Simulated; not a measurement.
# Simulated STM of 1T-PbSTe, 2 layers, AA, part 3 of 3

Wanted: filled- and empty-state images of 1T-PbSTe, 2 layers, AA.

Plane-wave DFT, PBE-D3(BJ), built-in PAW (the session's first sound run).

So far. Step 2 (Relaxing the slab): The lattice constant a goes from 3.646 to 3.739 Å. Step 3 (Images and spectra): Over the biases and setpoints the corrugation runs from 0.19 to 0.80 Å.

## (4) Varying the input

Level of this step: plane-wave DFT, PBE-D3(BJ), built-in PAW; Tersoff-Hamann images.

A run with a changed input: it repeats the earlier run that gave the images with kpoints.mp_grid.grid from [18, 18, 1] to [5, 5, 1]; its output block differs too.

The input, input.yaml:

```yaml
crystal:
  lattice:
    - [3.7389861871, 0.0, 0.0]
    - [-1.8694930936, 3.2380570224, 0.0]
    - [0.0, 0.0, 27.7068528792]
  atoms:
    - { symbol: Te, position: [0.6666666667, 0.3333333333, 0.3067833087] }
    - { symbol: Pb, position: [0.0, 0.0, 0.3966414033] }
    - { symbol: S, position: [0.3333333333, 0.6666666667, 0.4590194609] }
    - { symbol: Te, position: [0.6666666667, 0.3333333333, 0.5389432848] }
    - { symbol: Pb, position: [0.0, 0.0, 0.6369852834] }
    - { symbol: S, position: [0.3333333333, 0.6666666667, 0.6932166913] }
kpoints:
  mp_grid: { grid: [5, 5, 1] }
hamiltonian:
  xc: pbe
  dispersion: d3bj
scf:
  occupations: { method: fermi_dirac, width: 0.05 }
  convergence: { dr2_threshold: 1.0e-09 }
  n_extra_bands: 13
efield:
  axis: 3
  dipole_correction: true
  ramp_position: 0.97
  ramp_width: 0.06
output:
  band_densities: [{ e_range: [-2.0, 0] }, { e_range: [0, 2.0] }]
  write_potential: true
  write_density: true
  volumetric_format: npy
```

Started as:

```
dft run input.yaml --threads 2 --pin off --max-ram 3072MiB --backend cpu --events-out ev --progress --plain --runs-dir out
```

Numbers of over 12 decimals in the logs are rounded to 6 here.

The log of the run:

```text
[...]
Crystal: 6 atoms, lattice volume = 335.448 Å³
Basis set: ecut = 420 eV, 6585 PW (Γ)
Bands: 49, of which v1, the nominal top of the filled ones, is band 36 counted from 1 (35 counted from 0)
Symmetry: 6 space group operations
[...]
k-points: 5 of 25 (time reversal used)
[...]
SCF iter   1: F=—  HF=-39578.593489 eV  |F-HF|=—  |Δ(HF+E_count)|=         —  Δρ=2.60e-3  dr2=1.66e-1  ethr=1.77e-3  p=-0.048 e·Å  D=-2.58e-2 V/Å  ΔV_dip=0.71 eV  dr2_dipole=1.60e-4  V_vac-E_F(+/−)=5.91/5.20 eV  ⟨swp⟩=9.4  Hψ=1263  notcnv=0  defer=13
[...]
SCF iter  10: F=-39578.581910 eV  HF=-39578.581910 eV  |F-HF|=3.64e-11  |Δ(HF+E_count)|=  2.47e-10  Δρ=1.22e-7  dr2=6.37e-11  ethr=1.39e-12  p=-0.055 e·Å  D=-2.97e-2 V/Å  ΔV_dip=0.82 eV  dr2_dipole=7.87e-12  V_vac-E_F(+/−)=5.94/5.11 eV  ⟨swp⟩=13.0  Hψ=982  notcnv=0
SCF 1 converged in 10 iterations: F = -39578.581910 eV  dr2 = 6.37e-11
[...]
SCF converged after 10 iterations
Free energy (F): -39578.581910 eV
[...]
Internal energy: -39578.546084 eV  (E = F + TS)
E sigma→0 (E₀):  -39578.563997 eV
Entropy (-TS):   -0.035826 eV (-5.971 meV/atom)
Fermi energy:    1.481132 eV
Dipole field:    D = -0.029654 V/Å  (p = -0.054973 e·Å, saw-weighted, corrected)
Work function:   Φ+ = 5.9356 eV   Φ− = 5.1140 eV
[...]
--- Band table (eV; the first three rows and the last of 5) ---
  k-point 0: bands = [... 32 lower, 0.9863, 2.4112, 2.6022, 2.6022, 2.8908, 2.8908, 4.6000, 5.4136, ... 9 higher]
  k-point 1: bands = [... 32 lower, 0.4559, 0.8130, 1.6922, 2.1317, 2.1934, 2.3716, 4.4714, 5.0924, ... 9 higher]
  k-point 2: bands = [... 32 lower, -0.3133, -0.0303, 0.4499, 1.4120, 1.6591, 1.8159, 3.5360, 4.0665, ... 9 higher]
  k-point 4: bands = [... 32 lower, -0.7772, -0.2385, -0.0586, 0.4129, 1.2131, 1.3050, 3.6305, 4.2579, ... 9 higher]
--- Band densities, each state counted as filled ---
  window                                       electrons  max residual (eV)  cut levels
  e_range: [-2, 0]                              9.600000             4.3e-6           0
  e_range: [0, 2]                               3.760000             3.0e-4           0
```

Elapsed: 11 s, on 2 threads of Arm Neoverse N1, shared host; peak memory 0.54 GiB; 21 s of CPU time.

```csv
quantity,this run,earlier run,difference
"work function, upper face (eV)",5.936,5.930,0.0053
"work function, lower face (eV)",5.114,5.114,9.6e-5
dipole along the normal (e·Å),-0.05497,-0.05463,-3.5e-4
decay constant at -2 V (Å⁻¹),1.432,1.442,-0.0094
"corrugation at -2 V, setpoint from 2.5 Å (Å)",0.6360,0.6100,0.026
decay constant at +2 V (Å⁻¹),1.238,1.230,0.0080
"corrugation at +2 V, setpoint from 2.5 Å (Å)",0.8683,0.6583,0.21
```

What moves beyond 0.01 in its unit (for the dipole 0.5 % and 5e-5 e·Å, for corrugations under 0.1 Å a tenth of their size): corrugation at +2 V, setpoint from 2.5 Å (+0.21 Å), corrugation at -2 V, setpoint from 2.5 Å (+0.026 Å) and dipole along the normal (-0.000346 e·Å).

The change shows in the results, which are not taken further.

## (5) Varying the input

An input spoilt on purpose, to show how the run answers: it repeats the earlier run that gave the images with efield.axis from 3 to 2, and scf.max_iter set to 60; its output block differs too.

input.yaml: that of step 4 with these lines changed.

```diff
@@ -13,3 +13,3 @@
 kpoints:
-  mp_grid: { grid: [5, 5, 1] }
+  mp_grid: { grid: [18, 18, 1] }
 hamiltonian:
@@ -21,4 +21,5 @@
   n_extra_bands: 13
+  max_iter: 60
 efield:
-  axis: 3
+  axis: 2
   dipole_correction: true
```

The log of the run:

```text
scf.n_extra_bands = 13 over 36 filled bands (N_el = 72.0): the run solves 49 bands
Engine: dft, aarch64-unknown-linux-gnu
Pseudopotentials: kind: paw
Pseudopotential: Te, paw, valence charge 16, recommended cutoff 420 eV (normal), Te.paw
Pseudopotential: Pb, paw, valence charge 14, recommended cutoff 420 eV (normal), Pb.paw
Pseudopotential: S, paw, valence charge 6, recommended cutoff 420 eV (normal), S.paw
Functional definition: PBE
  parameter kappa = 0.804
  parameter beta = 0.066725
  exchange = pbe_x(kappa = kappa, mu = beta*pi^2/3)
  correlation = pbe_c(beta = beta)
Crystal: 6 atoms, lattice volume = 335.448 Å³
Basis set: ecut = 420 eV, 6585 PW (Γ)
Bands: 49, of which v1, the nominal top of the filled ones, is band 36 counted from 1 (35 counted from 0)
Symmetry: 2 space group operations
k-points: 91 of 324 (time reversal used)
Non-local potential: Te, projectors of the file, l = 0: 2, l = 1: 2, l = 2: 2, l = 3: 2
Non-local potential: Pb, projectors of the file, l = 0: 2, l = 1: 2, l = 2: 2, l = 3: 2
Non-local potential: S, projectors of the file, l = 0: 2, l = 1: 2, l = 2: 2
PAW form: soft (Blöchl's): semilocal exchange-correlation on the pseudo side does not see the compensation charge
PAW one-centre angular grid: Te, 590 points (default); XC on 64 Gauss nodes
PAW one-centre angular grid: Pb, 590 points (default); XC on 64 Gauss nodes
PAW one-centre angular grid: S, 110 points (default); XC on 64 Gauss nodes
Initial density: superposition of atomic densities (neutral atoms: chi_scale 0, normalization atom), corrected by the library's trained network
Initial wavefunctions: pseudopotential atomic-orbital guess
Functional: x = pbe(κ = 0.804, μ = 0.219515), c = pbe(β = 0.066725)
Error: efield: ion 1 (Pb) at fractional coordinate 0.0000 along the field axis lies inside the sawtooth ramp with 2 of the planes that the density is read on at each end, [0.8900, 0.1100] — the ramp must sit in vacuum (an ion there feels the fictitious reversed slope); set or move the ramp (efield.ramp_position / ramp_width) or move the geometry
```

The job ended after 1.1 s (2 threads; peak memory 0.75 GiB).

The input was rejected at the start.

The program's message: “Error: efield: ion 1 (Pb) at fractional coordinate 0.0000 along the field axis lies inside the sawtooth ramp with 2 of the planes that the density is read on at each end, [0.8900, 0.1100] — the ramp m …”

The fault put into the input: the field along an axis without vacuum.

## (6) Outcome

| Property | Result |
| --- | --- |
| work function | 5.93 eV |
| filled states, sample bias -0.8 V, setpoint the mean density at 2.5 Å | corrugation 0.74 Å, highest over S |
| filled states, sample bias -0.8 V, setpoint the mean density at 4 Å | corrugation 0.29 Å, highest over S |
| filled states, sample bias -2 V, setpoint the mean density at 2.5 Å | corrugation 0.61 Å, highest over S |
| filled states, sample bias -2 V, setpoint the mean density at 4 Å | corrugation 0.23 Å, highest over S |
| filled states, sample bias -3 V, setpoint the mean density at 2.5 Å | corrugation 0.60 Å, highest over S |
| filled states, sample bias -3 V, setpoint the mean density at 4 Å | corrugation 0.24 Å, highest over S |
| empty states, sample bias +0.8 V, setpoint the mean density at 2.5 Å | corrugation 0.80 Å, highest over S |
| empty states, sample bias +0.8 V, setpoint the mean density at 4 Å | corrugation 0.24 Å, highest over S |
| empty states, sample bias +2 V, setpoint the mean density at 2.5 Å | corrugation 0.66 Å, highest over S |
| empty states, sample bias +2 V, setpoint the mean density at 4 Å | corrugation 0.19 Å, highest over S |
| empty states, sample bias +3 V, setpoint the mean density at 2.5 Å | corrugation 0.60 Å, highest over S |
| empty states, sample bias +3 V, setpoint the mean density at 4 Å | corrugation 0.26 Å, highest over S |

The bright spots lie over S in the filled states and over S in the empty states, with corrugations from 0.19 to 0.80 Å. Between 3 and 5 Å the density falls as exp(−2κz) with κ from 1.17 to 1.49 Å⁻¹, so the current drops by a factor of 10 to 20 per ångström. The Tersoff-Hamann model takes an s-wave tip and leaves out forces between tip and sample. Images nearer than 3 Å are at the edge of what it can describe. Spin-orbit coupling is left out, which matters for the bands of elements this heavy.

[Logs are printed without paths, hosts, clocks, repeated set-up lines and the standing remarks that a program may print on its own settings, such as how far it seeks lower states.]

[Hosts, paths, dates, database ids (printed as entryN), source tags and the programs' standing remarks are cut or masked in the printed files.]
